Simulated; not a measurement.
# Be13.9F57.7La0.7Li27.8 (281 atoms) in the fluid state

Wanted: pair distributions and atomic motion in Be13.9F57.7La0.7Li27.8 (281 atoms) at high temperature.

Calculated with an electronic-structure code; Kohn-Sham DFT, PBE, PAW (set soft_2), plane waves.

### 1. The starting structure

The cell holds 281 atoms: 39 Be, 162 F, 2 La and 78 Li. Cell: a = 15.172 Å, b = 15.172 Å, c = 15.172 Å, α = 90.0°, β = 90.0°, γ = 90.0°. 281 atoms (39 Be, 162 F, 2 La, 78 Li) packed at random in a cube at 2.02 g/cm³ and pushed apart as soft spheres, cations and anions kept from their own kind; a start for melting by ab initio MD, not an equilibrated structure. The starting density is a measured one.

What the set-up can't give: Sampling is at Γ alone, for a cell whose shortest periodic width is 15 Å. The levels lack spin–orbit coupling, which is large for the heavy elements here.

### 2. Single point at the start

A single point comes first, to see the forces before anything moves.

Contents of input.yaml:

```yaml
crystal:
  lattice:
    - [15.1719, 0.0, 0.0]
    - [0.0, 15.1719, 0.0]
    - [0.0, 0.0, 15.1719]
  atoms:
    - { symbol: Be, position: [0.79127, 0.85867, 0.70197] }
    - { symbol: Be, position: [0.88396, 0.36517, 0.01797] }
    - { symbol: Be, position: [0.51525, 0.50302, 0.23971] }
    - { symbol: Be, position: [0.39569, 0.77436, 0.34427] }
    [... 271 atom lines left out ...]
    - { symbol: Li, position: [0.18946, 0.5447, 0.9418] }
    - { symbol: Li, position: [0.73367, 0.36933, 0.18064] }
    - { symbol: Li, position: [0.5977, 0.87513, 0.33249] }
    - { symbol: Li, position: [0.37622, 0.9301, 0.64355] }
    - { symbol: Li, position: [0.92841, 0.04179, 0.81691] }
    - { symbol: Li, position: [0.15, 0.70049, 0.849] }
kpoints:
  mp_grid: { grid: [1, 1, 1] }
hamiltonian:
  xc: pbe
scf:
  occupations: { method: fermi_dirac, width: 0.113 }
output:
  forces: true
```

Started as:

```bash
> dft run input.yaml --threads 32 --pin off --max-ram 143360MiB --backend cuda --events-out ev --progress --plain --runs-dir out
```

The job ended after 2.9 s (1 × NVIDIA GB200 with 32 threads of Arm Neoverse V2, shared host; peak memory 1.8 GiB; 8.7 s of CPU time).

That memory is the host's; the program planned up to 10 GiB on the GPU. Forces of this run were stored rounded, and per-atom blocks of the log weren't kept.

Read from the output:

```yaml
free_energy: -163124.5157 eV
free_energy_per_atom: -580.5143 eV/atom
scf_cycles: 17
r_m_s_force_component: 1.399 eV/Å
longest_force: 6.662 eV/Å
fermi_energy: 1.335 eV
```

The r.m.s. force component of 1.4 eV/Å sets the starting point.

Length of the force by element:

```
element  coordination  atoms  mean length of the force (eV/Å)  spread  least  most
     Be           all     39                             2.70    1.19  0.699  4.98
      F           all    162                             2.36   0.999  0.274  4.82
     La           all      2                             5.21    1.45   3.76  6.66
     Li           all     78                             1.45   0.574  0.390  3.89
```

### 3. Melting at 1310 K

The random start is held at a high temperature, to make it forget its packing.

input.yaml: that of step 2 with these lines changed.

```diff
@@ -15 +15,8 @@
   forces: true
+md:
+  timestep: 2
+  n_steps: 130
+  ensemble: nvt_langevin
+  temperature: 1310
+  initial_velocities: maxwell_boltzmann
+  seed: 7363
```

Run time: 2.7 min. Hardware: 1 × NVIDIA GB200 with 32 threads; peak memory 1.9 GiB; 8.8 min of CPU time.

That memory is the host's.

The program notes that it switched symmetry off.

The trajectory, sampled:

```
time (fs)  T (K)  potential (meV/atom)
      0.0   1305                   0.0
     16.0   3083                -258.7
     36.0   3828                -496.4
     52.0   3467                -549.7
     72.0   2889                -574.8
     88.0   2796                -636.6
    104.0   2866                -683.6
    124.0   2670                -715.1
    136.0   2532                -737.4
    156.0   2217                -759.4
    172.0   1986                -776.4
    188.0   2103                -813.6
    208.0   1859                -823.5
    224.0   1933                -852.6
    244.0   1718                -851.8
    260.0   1686                -866.4
```

Mean square displacement from the first frame to the last: Be 3.0 Å², F 2.2 Å², La 0.45 Å², Li 6.5 Å².

Table of mean square displacement by time lag:

```
time lag (fs)  Be (Å²)   F (Å²)  La (Å²)  Li (Å²)
          2.0  0.00338  0.00126   1.5e-4  0.00361
         12.0    0.101   0.0429  0.00532    0.121
         18.0    0.187   0.0909   0.0117    0.252
         28.0    0.313    0.193   0.0272    0.515
         38.0    0.415    0.307   0.0481    0.783
         50.0    0.527    0.442   0.0795     1.08
         54.0    0.562    0.485   0.0912     1.18
         66.0    0.660    0.607    0.129     1.46
         76.0    0.750    0.701    0.164     1.70
         82.0    0.812    0.756    0.185     1.84
         92.0    0.927    0.847    0.221     2.08
        102.0     1.04    0.937    0.258     2.32
        114.0     1.18     1.05    0.301     2.61
        118.0     1.22     1.08    0.315     2.70
        130.0     1.37     1.19    0.354     2.99
```

Over the second half of 260 fs the temperature averages 2025 K, falling from about 2442 to 1740 K (means over the first and last quarter of that half). From first frame to last Li has the largest mean square displacement, 6.5 Å² at the end; the farthest move is 4.94 Å. By the end of the lags followed (0.13 ps), the least mobile element has a mean square displacement of 0.35 Å², too little over such short lags to show that the memory of the start is lost. The mean temperature of 2025 K lies well off the 1310 K of the input, so the thermostat hasn't yet brought the run to equilibrium. The run spans 0.26 ps, too short for its means to be equilibrium values.

### 4. Brought to 873 K

A Langevin thermostat brings the cell to the temperature of interest.

Contents of input.yaml:

```yaml
crystal:
  lattice:
    - [15.1719, 0.0, 0.0]
    - [0.0, 15.1719, 0.0]
    - [0.0, 0.0, 15.1719]
  atoms:
    - { symbol: Be, position: [0.75478, 0.02135, 0.729] }
    - { symbol: Be, position: [0.84135, 0.35392, 0.95928] }
    - { symbol: Be, position: [0.47525, 0.28291, 0.19524] }
    - { symbol: Be, position: [0.3922, 0.75241, 0.38675] }
    [... 271 atom lines left out ...]
    - { symbol: Li, position: [0.22137, 0.60305, 0.92238] }
    - { symbol: Li, position: [0.67441, 0.43694, 0.13745] }
    - { symbol: Li, position: [0.6565, 0.87988, 0.42835] }
    - { symbol: Li, position: [0.33029, 0.12842, 0.75802] }
    - { symbol: Li, position: [0.99731, 0.19998, 0.80075] }
    - { symbol: Li, position: [0.02545, 0.63677, 0.86606] }
kpoints:
  mp_grid: { grid: [1, 1, 1] }
hamiltonian:
  xc: pbe
scf:
  occupations: { method: fermi_dirac, width: 0.075 }
output:
  forces: true
md:
  timestep: 2
  n_steps: 160
  ensemble: nvt_langevin
  temperature: 873
  initial_velocities: maxwell_boltzmann
  seed: 822
```

It took 2.2 min on 1 × NVIDIA GB200 with 32 threads; peak memory 1.8 GiB.

That memory is the host's.

Rows from the run:

```
time (fs)  T (K)  potential (meV/atom)
      0.0    870                   0.0
     20.0   1206                 -49.9
     44.0   1222                 -64.9
     64.0   1163                 -72.6
     84.0   1207                 -89.2
    108.0   1108                 -91.6
    128.0   1023                 -89.7
    148.0   1084                -102.5
    172.0    960                -104.2
    192.0    987                -110.2
    212.0   1007                -118.2
    236.0   1031                -123.3
    256.0    956                -119.4
    276.0    969                -131.1
    300.0    905                -132.1
    320.0    957                -136.5
```

Mean square displacement from the first frame to the last: Be 0.60 Å², F 1.0 Å², La 0.35 Å², Li 1.9 Å².

Table of mean square displacement by time lag:

```
time lag (fs)  Be (Å²)  F (Å²)  La (Å²)  Li (Å²)
          2.0  0.00121  5.5e-4   7.2e-5  0.00152
         14.0   0.0435  0.0248  0.00328   0.0670
         20.0   0.0668  0.0471  0.00637    0.125
         34.0   0.0949   0.111   0.0163    0.277
         48.0    0.128   0.180   0.0294    0.417
         60.0    0.162   0.237   0.0422    0.524
         66.0    0.176   0.263   0.0492    0.574
         80.0    0.211   0.323   0.0667    0.682
         94.0    0.252   0.379   0.0855    0.777
        100.0    0.268   0.403   0.0935    0.812
        112.0    0.299   0.449    0.109    0.876
        126.0    0.335   0.501    0.124    0.941
        140.0    0.367   0.550    0.136    0.996
        146.0    0.381   0.569    0.140     1.02
        160.0    0.415   0.613    0.149     1.06
```

Over the second half of 320 fs the temperature averages 987 K, falling from about 1012 to 938 K (means over the first and last quarter of that half). From first frame to last Li has the largest mean square displacement, 1.9 Å² at the end; the farthest move is 2.68 Å. The run spans 0.32 ps, too short for its means to be equilibrium values.

### 5. Liquid at 873 K

The hot cell is sampled with a Nosé–Hoover thermostat, which disturbs diffusion little, and with stress on.

Contents of input.yaml:

```yaml
crystal:
  lattice:
    - [15.1719, 0.0, 0.0]
    - [0.0, 15.1719, 0.0]
    - [0.0, 0.0, 15.1719]
  atoms:
    - { symbol: Be, position: [0.77045, 0.92211, 0.72612] }
    - { symbol: Be, position: [0.84072, 0.36439, 0.98336] }
    - { symbol: Be, position: [0.48415, 0.30964, 0.20025] }
    - { symbol: Be, position: [0.3704, 0.7124, 0.38813] }
    [... 271 atom lines left out ...]
    - { symbol: Li, position: [0.17839, 0.58594, 0.91785] }
    - { symbol: Li, position: [0.76407, 0.49107, 0.09436] }
    - { symbol: Li, position: [0.64443, 0.82676, 0.35292] }
    - { symbol: Li, position: [0.2781, 0.07712, 0.69465] }
    - { symbol: Li, position: [0.994, 0.21226, 0.80589] }
    - { symbol: Li, position: [0.02913, 0.6901, 0.80176] }
kpoints:
  mp_grid: { grid: [1, 1, 1] }
hamiltonian:
  xc: pbe
scf:
  occupations: { method: fermi_dirac, width: 0.075 }
output:
  forces: true
  stress: true
md:
  timestep: 2
  n_steps: 980
  ensemble: nvt_nose_hoover
  temperature: 873
  initial_velocities: maxwell_boltzmann
  seed: 6773
```

The job ended after 14 min (1 × NVIDIA GB200 with 32 threads; peak memory 1.9 GiB; 65 min of CPU time).

That memory is the host's.

The program notes that the SCF threshold is loose for the stress.

Rows from the run:

```
time (fs)  T (K)  potential (meV/atom)  conserved (meV/atom)
      0.0    873                   0.0                  0.00
    140.0    930                 -15.2                 -0.06
    260.0    834                 -17.4                 -0.07
    400.0    857                 -18.7                 -0.12
    520.0    878                 -15.3                 -0.09
    660.0    891                 -24.1                 -0.15
    780.0    842                 -30.4                 -0.23
    920.0    853                 -28.3                 -0.13
   1040.0    919                 -28.3                 -0.10
   1180.0    857                 -23.4                 -0.13
   1300.0    829                 -31.9                 -0.23
   1440.0    868                 -34.8                 -0.19
   1560.0    878                 -21.9                 -0.09
   1700.0    932                 -28.7                 -0.12
   1820.0    786                 -28.7                 -0.23
   1960.0    921                 -37.5                 -0.27
```

Mean square displacement from the first frame to the last: Be 2.1 Å², F 3.4 Å², La 0.27 Å², Li 6.2 Å².

The mean square displacement by time lag:

```
time lag (fs)  Be (Å²)  F (Å²)  La (Å²)  Li (Å²)
            2   9.6e-4  4.7e-4   5.9e-5  0.00127
           42   0.0828   0.136   0.0229    0.305
           82    0.162   0.302   0.0699    0.551
          124    0.250   0.447    0.126    0.753
          164    0.319   0.565    0.178    0.922
          204    0.375   0.663    0.225     1.07
          246    0.426   0.745    0.267     1.22
          286    0.468   0.810    0.305     1.36
          328    0.511   0.872    0.344     1.50
          368    0.551   0.924    0.375     1.62
          408    0.588   0.975    0.394     1.74
          450    0.625    1.03    0.407     1.87
          490    0.657    1.07    0.419     1.98
          530    0.688    1.11    0.433     2.10
          572    0.715    1.16    0.453     2.24
          612    0.745    1.21    0.478     2.37
          654    0.777    1.27    0.506     2.51
          694    0.806    1.32    0.529     2.64
          734    0.840    1.37    0.543     2.77
          776    0.881    1.42    0.546     2.89
          816    0.924    1.47    0.544     3.01
          856    0.971    1.52    0.544     3.13
          898     1.02    1.57    0.544     3.28
          938     1.06    1.63    0.540     3.43
          980     1.11    1.70    0.531     3.58
```

The vibrational density of states has structure finer than the step of the table below, so its rows give means over 50 cm⁻¹, whole bins alone (the curve runs from 0 to 1498 cm⁻¹). Peaks (cm⁻¹: height): Be 74.4: 0.0875, 350.6: 0.0974, 764.9: 0.314, 828.6: 0.31; F 233.7: 1.47; La 63.7: 0.0531, 233.7: 0.0208; Li 159.3: 0.526, 244.3: 0.612.

From 785 steps of 2.0 fs, resolution about 21 cm-1. The vibrational density of states by wavenumber; means over each step; values in 1e-3 per cm⁻¹:

```
wavenumber (cm⁻¹)       Be        F       La       Li
               50   0.0760     1.17   0.0424    0.290
              100   0.0838     1.34   0.0371    0.358
              150   0.0779     1.36   0.0119    0.488
              200   0.0608     1.36  0.00917    0.460
              250   0.0562     1.38   0.0113    0.591
              300   0.0689     1.04  0.00264    0.548
              350   0.0918    0.934  0.00230    0.488
              400   0.0735    0.638  0.00231    0.472
              450   0.0727    0.429  0.00194    0.493
              500   0.0733    0.401   5.6e-4    0.398
              550    0.102    0.324   4.5e-4    0.320
              600    0.105    0.248   2.9e-4    0.201
              650    0.126    0.124   1.4e-4    0.120
              700    0.227   0.0998   1.3e-4   0.0831
              750    0.292   0.0935   8.9e-5   0.0560
              800    0.288   0.0853   8.7e-5   0.0436
              850    0.291   0.0818   8.2e-5   0.0313
              900    0.211   0.0607   3.8e-5   0.0230
              950    0.115   0.0354   2.2e-5   0.0166
             1000   0.0615   0.0217   1.2e-5   0.0115
             1050   0.0343   0.0130   6.4e-6  0.00828
             1100   0.0142  0.00717   2.1e-6  0.00594
             1150   0.0125  0.00582   1.2e-6  0.00409
             1200  0.00832  0.00397   1.2e-6  0.00280
             1250  0.00696  0.00321   7.9e-7  0.00195
             1300  0.00618  0.00270   7.8e-7  0.00147
             1350  0.00550  0.00220   4.8e-7  0.00124
             1400  0.00439  0.00184   2.7e-7   8.4e-4
             1450  0.00374  0.00162   2.2e-7   5.8e-4
```

Over the second half of 1960 fs the temperature averages 878 K with swings of 48 K r.m.s. The conserved energy stays within 0.32 meV/atom. From first frame to last Li has the largest mean square displacement, 6.2 Å² at the end; the farthest move is 4.86 Å. By the end of the lags followed (0.98 ps), the least mobile element has a mean square displacement of 0.53 Å². The slope of the later half of the mean square displacement gives diffusion coefficients of about 5.4e-5 cm²/s (Li); over so short a run these are rough. The most distinct maxima of the vibrational density of states (Be) lie at 74, 351, 765 and 829 cm⁻¹, the highest at 765 cm⁻¹. The run spans 1.96 ps, short against slow rearrangements.

### 6. Local order late in the run

The g(r) is a mean over the second half; what follows it is taken at the last frame.

Density 2.02 g/cm³, 12.43 Å³ an atom.

Mean of 14 frames. Pair distribution functions g(r), in bins of 0.2 Å:

```
r (Å)  total   F-F  F-Li  F-Be  F-La  Li-Li  Li-Be
 1.30   0.05  0.00  0.00  0.29  0.00   0.00   0.00
 1.50   1.35  0.00  0.07  8.33  0.00   0.00   0.00
 1.70   1.43  0.00  2.19  4.55  0.00   0.00   0.00
 1.90   1.12  0.00  3.29  0.36  0.00   0.01   0.00
 2.10   0.63  0.01  1.90  0.07  0.75   0.02   0.01
 2.30   0.51  0.46  0.90  0.03  3.67   0.28   0.12
 2.50   1.01  2.05  0.57  0.04  3.79   0.79   0.52
 2.70   1.08  2.06  0.47  0.09  1.17   1.44   1.21
 2.90   1.04  1.44  0.53  0.22  0.74   1.91   2.04
 3.10   1.03  1.21  0.61  0.50  0.86   1.76   2.25
 3.30   1.00  1.10  0.71  0.85  0.43   1.77   1.46
 3.50   0.98  0.92  0.92  1.08  0.52   1.29   1.09
 3.70   0.93  0.76  1.02  1.25  0.27   1.01   0.67
 3.90   0.99  0.72  1.15  1.50  0.40   0.87   0.63
 4.10   1.05  0.72  1.29  1.61  1.01   0.72   0.69
 4.30   1.06  0.79  1.35  1.33  1.17   0.74   0.74
 4.50   1.02  0.92  1.19  1.06  1.46   0.71   0.89
 4.70   0.99  1.02  1.07  0.89  1.46   0.74   0.95
 4.90   1.00  1.15  0.95  0.77  1.35   0.92   1.05
 5.10   1.02  1.22  0.90  0.74  1.38   1.01   1.19
 5.30   0.99  1.15  0.83  0.75  1.07   1.06   1.25
 5.50   1.00  1.09  0.86  0.88  0.91   1.14   1.28
 5.70   0.98  1.03  0.88  0.93  0.78   1.14   1.21
 5.90   0.99  0.98  0.96  1.04  0.83   1.06   1.06
 6.10   0.99  0.93  1.02  1.11  0.75   1.00   0.94
 6.30   1.00  0.90  1.06  1.19  0.72   0.98   0.84
 6.50   1.02  0.90  1.12  1.15  0.97   0.89   0.91
 6.70   1.02  0.95  1.10  1.10  1.04   0.91   0.91
```

Bonds by pair of elements; cutoffs follow the first minimum of g(r), held within bounds set by covalent radii, and pairs that aren't listed don't count as bonded:

```
pair A-B  cutoff (Å)  bonds  mean length (Å)  spread (Å)  shortest (Å)  B about A  A about B
    F-Li        2.46    304             1.99       0.205          1.61       1.88       3.90
    F-Be        2.03    153             1.59       0.107          1.36      0.944       3.92
    F-La        3.09     15             2.48       0.196          2.08      0.093        7.5
```

How many atoms have how many bonded neighbours:

```
element  mean  1   2   3   4   5  6  7  8
     Be  3.92  0   0   3  36   0  0  0  0
      F  2.91  1  47  83  27   4  0  0  0
     La   7.5  0   0   0   0   0  0  1  1
     Li  3.90  0   2  19  44  11  2  0  0
```

Bond angles, per cent of each kind in bins of 5°:

```
angle (°)  F-Li-F  Li-F-Li  F-Be-F  Be-F-Li  F-La-F
    55–60     0.0      0.0     0.0      0.0     6.1
    60–65     0.2      0.4     0.0      0.0     8.2
    65–70     1.5      0.8     0.0      0.0    20.4
    70–75     3.5      5.0     0.0      0.5     6.1
    75–80     4.1      5.8     0.0      1.1     2.0
    80–85     7.8      7.3     0.0      1.7     2.0
    85–90     9.3      9.3     0.4      4.4     8.2
    90–95     9.1      7.7     3.1      3.9     0.0
   95–100    10.2      8.1     8.0      5.5     2.0
  100–105     6.9      7.3    18.7      7.7     0.0
  105–110     5.6      6.2    27.6      7.1     4.1
  110–115     6.7      8.5    17.8      8.2     6.1
  115–120     7.8      5.0    11.1     12.1     6.1
  120–125     6.3      5.0     8.9     11.0    10.2
  125–130     4.1      4.2     1.3      8.8     2.0
  130–135     3.0      5.0     2.7      7.7     4.1
  135–140     3.5      5.4     0.4      5.0     2.0
  140–145     2.6      1.2     0.0      2.2     4.1
  145–150     1.9      2.3     0.0      2.8     0.0
  150–155     0.9      1.9     0.0      3.9     0.0
  155–160     2.2      0.8     0.0      1.1     2.0
  160–165     1.1      1.5     0.0      1.7     2.0
  165–170     1.1      0.0     0.0      1.7     0.0
  170–175     0.6      1.2     0.0      2.2     2.0
  175–180     0.2      0.0     0.0      0.0     0.0
```

Bond angles (no mean is given where the spread exceeds 20°):

```
  angle  count  mean (°)  spread (°)
 F-Li-F    463         -           -
Li-F-Li    259         -           -
 F-Be-F    225       110         8.8
Be-F-Li    182         -           -
 F-La-F     49         -           -
```

Bond length by coordination (bonds to H left out):

```
element  coordination  atoms  mean bond length (Å)
     Be             3      3                  1.48
     Be             4     36                  1.59
      F             1      1                  1.45
      F             2     47                  1.70
      F             3     83                  1.87
      F             4     27                  2.00
      F             5      4                  2.08
     La             7      1                  2.44
     La             8      1                  2.52
     Li             2      2                  1.84
     Li             3     19                  1.94
     Li             4     44                  1.98
     Li             5     11                  2.07
     Li             6      2                  2.18
```

For some of the pairs, g(r) has its first main peak near 2.6 Å (F-F), 1.9 Å (F-Li), 1.6 Å (F-Be), 2.4 Å (F-La) and 3.0 Å (Li-Be). With the cutoffs above, 92 % of Be atoms have 4, 51 % of F atoms have 3, 50 % of La atoms have 7 and as many 8 and 56 % of Li atoms have 4 bonded neighbours.

(Part 1 of 2 ends here.)

[Logs are printed without paths, hosts, clocks, repeated set-up lines and the standing remarks that a program may print on its own settings, such as how far it seeks lower states.]

[Hosts, paths, dates, database ids (printed as entryN), source tags and the programs' standing remarks are cut or masked in the printed files.]
